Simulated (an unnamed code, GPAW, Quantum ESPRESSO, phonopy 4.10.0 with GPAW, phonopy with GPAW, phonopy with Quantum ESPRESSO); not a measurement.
# SiPb (F-43m): what a setting does to phonons from forces, part 2 of 2

Which setting is enough for the force constants of SiPb (F-43m)?

Quantum ESPRESSO 7.5; DFT PBE, scalar-relativistic, plane waves, JTH PAW pseudopotentials (first level; the others are named where they enter).

So far, highest optical zone-centre mode (no LO-TO term) (cm⁻¹): step 5 (from forces to phonons, Quantum ESPRESSO PBE (own cell)) 272; step 7 (force constants by phonopy, shift 0.02 Å, PBE, phonopy 4.10.0 with GPAW) 309; step 10 (from forces to phonons, shift 0.001 Å, PBE, phonopy 4.10.0 with GPAW) 305.

The structure was built from a prototype and need not be the compound's stable phase.

### Step 11. The two compared: Quantum ESPRESSO PBE JTH PAW 40 (own cell) and GPAW PBE sz(dzp), shift 0.001 A

Numbers from this step:

```yaml
root_mean_square_difference: 33.51 cm⁻¹
largest_difference: 33.51 cm⁻¹
```

Optical modes, paired by symmetry label. Frequencies side by side, by row:

| q (reciprocal lattice) | mode | Quantum ESPRESSO PBE JTH PAW 40 (own cell) (cm⁻¹) | GPAW PBE sz(dzp), shift 0.001 A (cm⁻¹) |
| --- | --- | --- | --- |
| 0 0 0 | 4 | 272 | 305.5 |
| 0 0 0 | 5 | 272 | 305.5 |
| 0 0 0 | 6 | 272 | 305.5 |

The largest difference on the solved modes is 33.5 cm⁻¹, 12 % of the first level's highest frequency, on a mode that goes from 272 to 305 cm⁻¹.

### Step 12. Displaced cells, shift 0.005 Å

Input file forces.py:

```python
import os
import numpy as np
from ase.io import read, write
from gpaw import GPAW, FermiDirac
from glob import glob
from ase.parallel import parprint, world

def calculator(label):
    return GPAW(mode='lcao', basis='sz(dzp)', h=0.14, xc='PBE', kpts={'size': (12, 12, 12), 'gamma': True},
                occupations=FermiDirac(0.1), convergence={'density': 1e-7}, maxiter=200, txt=label + '.txt')

forces = []
for name in sorted(glob('POSCAR-*')):
    atoms = read(name, format='vasp')
    atoms.calc = calculator(name.replace('POSCAR', 'disp'))
    forces.append(atoms.get_forces())
    parprint(name, 'energy', round(atoms.get_potential_energy(), 6), 'eV  largest force', round(float(abs(forces[-1]).max()), 5), 'eV/A', flush=True)
if world.rank == 0:
    np.save('forces.npy', np.array(forces))
```

Input file POSCAR:

```
Pb Si
 1.0000000000000000
     0.0000000000000000    3.1380748000000009    3.1380748000000005
     3.1380748000000001    0.0000000000000000    3.1380748000000005
     3.1380748000000001    3.1380748000000005    0.0000000000000000
 Pb  Si 
   1   1
Direct
  0.0000000000000000  0.0000000000000000  0.0000000000000000
  0.2500000000000001  0.2500000000000000  0.2500000000000000
```

Input file displace.py:

```python
import phonopy
from phonopy.interface.calculator import read_crystal_structure, write_supercells_with_displacements

cell, info = read_crystal_structure('POSCAR', interface_mode='vasp')
ph = phonopy.Phonopy(cell, supercell_matrix=[1, 1, 1], primitive_matrix='P')
ph.generate_displacements(distance=0.005)
write_supercells_with_displacements('vasp', ph.supercell, ph.supercells_with_displacements)
ph.save('phonopy_disp.yaml')
print(len(ph.supercells_with_displacements), 'displaced supercells of', len(ph.supercell), 'atoms')
```

On the command line:

```
$ python displace.py
$ mpirun -n 4 gpaw python forces.py
```

Output:

```text
POSCAR-001 energy -6.861411 eV  largest force 0.03101 eV/A
POSCAR-002 energy -6.861399 eV  largest force 0.03138 eV/A
```

The largest force component is 0.031 eV/Å.

### Step 13. Force constants by phonopy, shift 0.005 Å

Input file phonons.py:

```python
import numpy as np
import phonopy

ph = phonopy.load('phonopy_disp.yaml', produce_fc=False, is_nac=False)
f = np.load('forces.npy')
ph.forces = f - f.mean(axis=1, keepdims=True)
ph.produce_force_constants()
ph.symmetrize_force_constants()
ph.run_qpoints([[0, 0, 0]])
print('THz', np.round(ph.qpoints.frequencies[0], 3))
ph.set_irreps([0, 0, 0], degeneracy_tolerance=0.05)
ph.show_irreps()
```

On the command line:

```
$ python phonons.py
```

Output:

```text
THz [-0.    -0.     0.     9.191  9.191  9.191]

-------------------------------
  Irreducible representations
-------------------------------
q-point: [0. 0. 0.]
Point group: -43m
Point group at q-point: -43m

Original rotation matrices:

     1         2         3         4         5         6
 --------  --------  --------  --------  --------  --------
  1  0  0   0  1  0   0  0  1  -1 -1 -1  -1 -1 -1   1  0  0
  0  1  0   0  0  1  -1 -1 -1   1  0  0   0  0  1  -1 -1 -1
  0  0  1  -1 -1 -1   1  0  0   0  1  0   0  1  0   0  0  1

     7         8         9        10        11        12
 --------  --------  --------  --------  --------  --------
[...]
13        14        15        16        17        18
 --------  --------  --------  --------  --------  --------
[...]
19        20        21        22        23        24
[...]
Transformation matrix:

 0.000  0.500  0.500
-0.500 -0.500  0.000
 0.500  0.000  0.500

Rotation matrices after transformation matrix:

     E        S4        C2        S4        C2        sgd
[...]
C2        sgd       C3        sgd       C3        S4
[...]
C3        sgd       C3        S4        C3        S4
 --------  --------  --------  --------  --------  --------
[...]
C3        sgd       C3        sgd       C3        S4
 --------  --------  --------  --------  --------  --------
[...]
0  0  1   0  0 -1   0  0 -1   0  0  1   0  0 -1   0  0  1
 -1  0  0   0 -1  0   1  0  0   0  1  0  -1  0  0   0 -1  0

Character table:

  1 (  -0.000): T2
    ( 3,   0.0) ( 1, 180.0) ( 1, 180.0) ( 1, 180.0) ( 1, 180.0) ( 1,   0.0)
    ( 1, 180.0) ( 1,   0.0) ( 0,   0.0) ( 1,   0.0) ( 0,   0.0) ( 1, 180.0)
    ( 0,   0.0) ( 1,   0.0) ( 0,   0.0) ( 1, 180.0) ( 0,   0.0) ( 1, 180.0)
[...]
4 (   9.191): T2
[...]
( 0,   0.0) ( 1,   0.0) ( 0,   0.0) ( 1, 180.0) ( 0,   0.0) ( 1, 180.0)
    ( 0,   0.0) ( 1,   0.0) ( 0,   0.0) ( 1,   0.0) ( 0,   0.0) ( 1, 180.0)
```

The highest optical mode goes from 272 cm⁻¹ in the first run to 307 cm⁻¹ in the same cell.

### Step 14. The two compared: Quantum ESPRESSO PBE JTH PAW 40 (own cell) and GPAW PBE sz(dzp), shift 0.005 A

Worked out from the results:

```yaml
root_mean_square_difference: 34.6 cm⁻¹
largest_difference: 34.6 cm⁻¹
```

Optical modes, paired by symmetry label. Frequencies side by side, by row:

| q (reciprocal lattice) | mode | Quantum ESPRESSO PBE JTH PAW 40 (own cell) (cm⁻¹) | GPAW PBE sz(dzp), shift 0.005 A (cm⁻¹) |
| --- | --- | --- | --- |
| 0 0 0 | 4 | 272 | 306.6 |
| 0 0 0 | 5 | 272 | 306.6 |
| 0 0 0 | 6 | 272 | 306.6 |

The largest difference on the solved modes is 34.6 cm⁻¹, 13 % of the first level's highest frequency, on a mode that goes from 272 to 307 cm⁻¹.

### Step 15. Forces on displaced atoms, shift 0.05 Å

forces.py is that of step 12.

POSCAR is that of step 12.

displace.py: that of step 12 with these lines changed.

```diff
@@ -5,3 +5,3 @@
 ph = phonopy.Phonopy(cell, supercell_matrix=[1, 1, 1], primitive_matrix='P')
-ph.generate_displacements(distance=0.005)
+ph.generate_displacements(distance=0.05)
 write_supercells_with_displacements('vasp', ph.supercell, ph.supercells_with_displacements)
```

On the command line:

```
$ python displace.py
$ mpirun -n 4 gpaw python forces.py
```

Output:

```text
POSCAR-001 energy -6.850877 eV  largest force 0.31109 eV/A
POSCAR-002 energy -6.850535 eV  largest force 0.31266 eV/A
```

The largest force component is 0.31 eV/Å.

### Step 16. From forces to phonons, shift 0.05 Å

phonons.py is that of step 13.

On the command line:

```
$ python phonons.py
```

Output:

```text
THz [-0.     0.     0.     9.328  9.328  9.328]

-------------------------------
  Irreducible representations
-------------------------------
q-point: [0. 0. 0.]
Point group: -43m
Point group at q-point: -43m

Original rotation matrices:

     1         2         3         4         5         6
 --------  --------  --------  --------  --------  --------
  1  0  0   0  1  0   0  0  1  -1 -1 -1  -1 -1 -1   1  0  0
  0  1  0   0  0  1  -1 -1 -1   1  0  0   0  0  1  -1 -1 -1
  0  0  1  -1 -1 -1   1  0  0   0  1  0   0  1  0   0  0  1

     7         8         9        10        11        12
 --------  --------  --------  --------  --------  --------
[...]
13        14        15        16        17        18
 --------  --------  --------  --------  --------  --------
[...]
19        20        21        22        23        24
[...]
Transformation matrix:

 0.000  0.500  0.500
-0.500 -0.500  0.000
 0.500  0.000  0.500

Rotation matrices after transformation matrix:

     E        S4        C2        S4        C2        sgd
[...]
C2        sgd       C3        sgd       C3        S4
[...]
C3        sgd       C3        S4        C3        S4
 --------  --------  --------  --------  --------  --------
[...]
C3        sgd       C3        sgd       C3        S4
 --------  --------  --------  --------  --------  --------
[...]
0  0  1   0  0 -1   0  0 -1   0  0  1   0  0 -1   0  0  1
 -1  0  0   0 -1  0   1  0  0   0  1  0  -1  0  0   0 -1  0

Character table:

  1 (  -0.000): T2
    ( 3,   0.0) ( 1, 180.0) ( 1, 180.0) ( 1, 180.0) ( 1, 180.0) ( 1,   0.0)
    ( 1, 180.0) ( 1,   0.0) ( 0,   0.0) ( 1,   0.0) ( 0,   0.0) ( 1, 180.0)
    ( 0,   0.0) ( 1,   0.0) ( 0,   0.0) ( 1, 180.0) ( 0,   0.0) ( 1, 180.0)
[...]
4 (   9.328): T2
[...]
( 0,   0.0) ( 1,   0.0) ( 0,   0.0) ( 1, 180.0) ( 0,   0.0) ( 1, 180.0)
    ( 0,   0.0) ( 1,   0.0) ( 0,   0.0) ( 1,   0.0) ( 0,   0.0) ( 1, 180.0)
```

The highest optical mode goes from 272 cm⁻¹ in the first run to 311 cm⁻¹ in the same cell.

### Step 17. The two compared: Quantum ESPRESSO PBE JTH PAW 40 (own cell) and GPAW PBE sz(dzp), shift 0.05 A

Numbers from this step:

* root-mean-square difference: 39.16 cm⁻¹
* largest difference: 39.16 cm⁻¹

Optical modes, paired by symmetry label. Frequencies side by side, by row:

| q (reciprocal lattice) | mode | Quantum ESPRESSO PBE JTH PAW 40 (own cell) (cm⁻¹) | GPAW PBE sz(dzp), shift 0.05 A (cm⁻¹) |
| --- | --- | --- | --- |
| 0 0 0 | 4 | 272 | 311.1 |
| 0 0 0 | 5 | 272 | 311.1 |
| 0 0 0 | 6 | 272 | 311.1 |

The largest difference on the solved modes is 39.2 cm⁻¹, 14 % of the first level's highest frequency, on a mode that goes from 272 to 311 cm⁻¹.

### Step 18. Forces on displaced atoms, shift 0.1 Å

forces.py is that of step 15.

POSCAR is that of step 15.

displace.py: that of step 15 with these lines changed.

```diff
@@ -5,3 +5,3 @@
 ph = phonopy.Phonopy(cell, supercell_matrix=[1, 1, 1], primitive_matrix='P')
-ph.generate_displacements(distance=0.05)
+ph.generate_displacements(distance=0.1)
 write_supercells_with_displacements('vasp', ph.supercell, ph.supercells_with_displacements)
```

On the command line:

```
$ python displace.py
$ mpirun -n 4 gpaw python forces.py
```

Output:

```text
POSCAR-001 energy -6.817525 eV  largest force 0.63148 eV/A
POSCAR-002 energy -6.817333 eV  largest force 0.631 eV/A
```

The largest force component is 0.63 eV/Å.

### Step 19. From forces to phonons, shift 0.1 Å

phonons.py is that of step 16.

On the command line:

```
$ python phonons.py
```

Output:

```text
THz [-0.     0.     0.     9.385  9.385  9.385]

-------------------------------
  Irreducible representations
-------------------------------
q-point: [0. 0. 0.]
Point group: -43m
Point group at q-point: -43m

Original rotation matrices:

     1         2         3         4         5         6
 --------  --------  --------  --------  --------  --------
  1  0  0   0  1  0   0  0  1  -1 -1 -1  -1 -1 -1   1  0  0
  0  1  0   0  0  1  -1 -1 -1   1  0  0   0  0  1  -1 -1 -1
  0  0  1  -1 -1 -1   1  0  0   0  1  0   0  1  0   0  0  1

     7         8         9        10        11        12
 --------  --------  --------  --------  --------  --------
[...]
13        14        15        16        17        18
 --------  --------  --------  --------  --------  --------
[...]
19        20        21        22        23        24
[...]
Transformation matrix:

 0.000  0.500  0.500
-0.500 -0.500  0.000
 0.500  0.000  0.500

Rotation matrices after transformation matrix:

     E        S4        C2        S4        C2        sgd
[...]
C2        sgd       C3        sgd       C3        S4
[...]
C3        sgd       C3        S4        C3        S4
 --------  --------  --------  --------  --------  --------
[...]
C3        sgd       C3        sgd       C3        S4
 --------  --------  --------  --------  --------  --------
[...]
0  0  1   0  0 -1   0  0 -1   0  0  1   0  0 -1   0  0  1
 -1  0  0   0 -1  0   1  0  0   0  1  0  -1  0  0   0 -1  0

Character table:

  1 (  -0.000): T2
    ( 3,   0.0) ( 1, 180.0) ( 1, 180.0) ( 1, 180.0) ( 1, 180.0) ( 1,   0.0)
    ( 1, 180.0) ( 1,   0.0) ( 0,   0.0) ( 1,   0.0) ( 0,   0.0) ( 1, 180.0)
    ( 0,   0.0) ( 1,   0.0) ( 0,   0.0) ( 1, 180.0) ( 0,   0.0) ( 1, 180.0)
[...]
4 (   9.385): T2
[...]
( 0,   0.0) ( 1,   0.0) ( 0,   0.0) ( 1, 180.0) ( 0,   0.0) ( 1, 180.0)
    ( 0,   0.0) ( 1,   0.0) ( 0,   0.0) ( 1,   0.0) ( 0,   0.0) ( 1, 180.0)
```

The highest optical mode goes from 272 cm⁻¹ in the first run to 313 cm⁻¹ in the same cell.

### Step 20. Side by side: Quantum ESPRESSO PBE JTH PAW 40 (own cell) and GPAW PBE sz(dzp), shift 0.1 A

Worked out from the results:

```yaml
root_mean_square_difference: 41.07 cm⁻¹
largest_difference: 41.07 cm⁻¹
```

Optical modes, paired by symmetry label. Frequencies side by side, by row:

| q (reciprocal lattice) | mode | Quantum ESPRESSO PBE JTH PAW 40 (own cell) (cm⁻¹) | GPAW PBE sz(dzp), shift 0.1 A (cm⁻¹) |
| --- | --- | --- | --- |
| 0 0 0 | 4 | 272 | 313.1 |
| 0 0 0 | 5 | 272 | 313.1 |
| 0 0 0 | 6 | 272 | 313.1 |

The largest difference on the solved modes is 41.1 cm⁻¹, 15 % of the first level's highest frequency, on a mode that goes from 272 to 313 cm⁻¹.

### Step 21. Forces on displaced atoms, shift 0.2 Å

forces.py is that of step 18.

POSCAR is that of step 18.

displace.py: that of step 18 with these lines changed.

```diff
@@ -5,3 +5,3 @@
 ph = phonopy.Phonopy(cell, supercell_matrix=[1, 1, 1], primitive_matrix='P')
-ph.generate_displacements(distance=0.1)
+ph.generate_displacements(distance=0.2)
 write_supercells_with_displacements('vasp', ph.supercell, ph.supercells_with_displacements)
```

On the command line:

```
$ python displace.py
$ mpirun -n 4 gpaw python forces.py
```

Output:

```text
POSCAR-001 energy -6.681379 eV  largest force 1.28575 eV/A
POSCAR-002 energy -6.681383 eV  largest force 1.28798 eV/A
```

The largest force component is 1.3 eV/Å.

### Step 22. From forces to phonons, shift 0.2 Å

phonons.py is that of step 19.

On the command line:

```
$ python phonons.py
```

Output:

```text
THz [-0.     0.     0.     9.475  9.475  9.475]

-------------------------------
  Irreducible representations
-------------------------------
q-point: [0. 0. 0.]
Point group: -43m
Point group at q-point: -43m

Original rotation matrices:

     1         2         3         4         5         6
 --------  --------  --------  --------  --------  --------
  1  0  0   0  1  0   0  0  1  -1 -1 -1  -1 -1 -1   1  0  0
  0  1  0   0  0  1  -1 -1 -1   1  0  0   0  0  1  -1 -1 -1
  0  0  1  -1 -1 -1   1  0  0   0  1  0   0  1  0   0  0  1

     7         8         9        10        11        12
 --------  --------  --------  --------  --------  --------
[...]
13        14        15        16        17        18
 --------  --------  --------  --------  --------  --------
[...]
19        20        21        22        23        24
[...]
Transformation matrix:

 0.000  0.500  0.500
-0.500 -0.500  0.000
 0.500  0.000  0.500

Rotation matrices after transformation matrix:

     E        S4        C2        S4        C2        sgd
[...]
C2        sgd       C3        sgd       C3        S4
[...]
C3        sgd       C3        S4        C3        S4
 --------  --------  --------  --------  --------  --------
[...]
C3        sgd       C3        sgd       C3        S4
 --------  --------  --------  --------  --------  --------
[...]
0  0  1   0  0 -1   0  0 -1   0  0  1   0  0 -1   0  0  1
 -1  0  0   0 -1  0   1  0  0   0  1  0  -1  0  0   0 -1  0

Character table:

  1 (   0.000): T2
    ( 3,   0.0) ( 1, 180.0) ( 1, 180.0) ( 1, 180.0) ( 1, 180.0) ( 1,   0.0)
    ( 1, 180.0) ( 1,   0.0) ( 0,   0.0) ( 1,   0.0) ( 0,   0.0) ( 1, 180.0)
    ( 0,   0.0) ( 1,   0.0) ( 0,   0.0) ( 1, 180.0) ( 0,   0.0) ( 1, 180.0)
[...]
4 (   9.475): T2
[...]
( 0,   0.0) ( 1,   0.0) ( 0,   0.0) ( 1, 180.0) ( 0,   0.0) ( 1, 180.0)
    ( 0,   0.0) ( 1,   0.0) ( 0,   0.0) ( 1,   0.0) ( 0,   0.0) ( 1, 180.0)
```

The highest optical mode goes from 272 cm⁻¹ in the first run to 316 cm⁻¹ in the same cell.

### Step 23. Side by side: Quantum ESPRESSO PBE JTH PAW 40 (own cell) and GPAW PBE sz(dzp), shift 0.2 A

Numbers from this step:

| Quantity | Value |
| --- | --- |
| root-mean-square difference | 44.07 cm⁻¹ |
| largest difference | 44.07 cm⁻¹ |

Optical modes, paired by symmetry label. Frequencies side by side, by row:

| q (reciprocal lattice) | mode | Quantum ESPRESSO PBE JTH PAW 40 (own cell) (cm⁻¹) | GPAW PBE sz(dzp), shift 0.2 A (cm⁻¹) |
| --- | --- | --- | --- |
| 0 0 0 | 4 | 272 | 316.1 |
| 0 0 0 | 5 | 272 | 316.1 |
| 0 0 0 | 6 | 272 | 316.1 |

The largest difference on the solved modes is 44.1 cm⁻¹, 16 % of the first level's highest frequency, on a mode that goes from 272 to 316 cm⁻¹.

### Step 24. All levels side by side

Results are set side by side.

Optical modes at the zone centre, no LO-TO term. Levels:

| level | volume (Å³/atom) | highest (cm⁻¹) | median (cm⁻¹) | lowest optical (cm⁻¹) | imaginary modes |
| --- | --- | --- | --- | --- | --- |
| Quantum ESPRESSO PBE JTH PAW 40 (own cell) | 30.9 | 272 | 272 | 272 | 0 |
| GPAW PBE sz(dzp), shift 0.02 A | 30.9 | 309.2 | 309.2 | 309.2 | 0 |
| GPAW PBE sz(dzp), shift 0.001 A | 30.9 | 305.5 | 305.5 | 305.5 | 0 |
| GPAW PBE sz(dzp), shift 0.005 A | 30.9 | 306.6 | 306.6 | 306.6 | 0 |
| GPAW PBE sz(dzp), shift 0.05 A | 30.9 | 311.1 | 311.1 | 311.1 | 0 |
| GPAW PBE sz(dzp), shift 0.1 A | 30.9 | 313.1 | 313.1 | 313.1 | 0 |
| GPAW PBE sz(dzp), shift 0.2 A | 30.9 | 316.1 | 316.1 | 316.1 | 0 |

The highest mode spans 272.0 to 316.1 cm⁻¹ over the rows.

### Step 25. Results

```
space group after relaxation                                                : F-43m
highest and lowest optical mode, Quantum ESPRESSO PBE JTH PAW 40 (own cell) : 272 and 272 cm⁻¹
highest and lowest optical mode, GPAW PBE sz(dzp), shift 0.02 A             : 309 and 309 cm⁻¹
highest and lowest optical mode, GPAW PBE sz(dzp), shift 0.001 A            : 306 and 306 cm⁻¹
highest and lowest optical mode, GPAW PBE sz(dzp), shift 0.005 A            : 307 and 307 cm⁻¹
highest and lowest optical mode, GPAW PBE sz(dzp), shift 0.05 A             : 311 and 311 cm⁻¹
highest and lowest optical mode, GPAW PBE sz(dzp), shift 0.1 A              : 313 and 313 cm⁻¹
highest and lowest optical mode, GPAW PBE sz(dzp), shift 0.2 A              : 316 and 316 cm⁻¹
highest optical zone-centre mode (no LO-TO term) (first level)              : 272.0 cm⁻¹
```

Beside shift 0.02 A, shift 0.005 A and shift 0.05 A hold all modes within the tolerance of 3 cm⁻¹, while shift 0.2 A moves one by 6.8 cm⁻¹. Against the plane-wave reference shift 0.02 A misses by 14 % of its highest frequency (root mean square), an offset that the series doesn't resolve (program, basis, potentials). With Quantum ESPRESSO PBE the optical modes of SiPb at the zone centre lie at 272 cm⁻¹, so it is stable at Γ. No row of the table has an imaginary mode at the zone centre; other wavevectors were not solved. All members share one cell. Only the limit of small shifts gives harmonic frequencies; anharmonic terms grow as the square of the shift, soonest in soft modes. Linewidths and thermal expansion are left out. Spin-orbit coupling is left out, which can matter for the heavy elements here. In a metal the frequencies hang on the k mesh and the smearing, most of all near Kohn anomalies. The structure is a hypothetical one, built on a prototype. The electrons are smeared by 0.1 eV in the forces, which acts like an electron temperature; in a metal or semimetal, modes can move by several per cent with it and with the k mesh.

[Host names and launcher messages were left out of these logs when they were recorded.]

[Logs are printed without paths, hosts, clocks, repeated set-up lines and the standing remarks that a program may print on its own settings, such as how far it seeks lower states.]

[Hosts, paths, dates, database ids (printed as entryN), source tags and the programs' standing remarks are cut or masked in the printed files.]
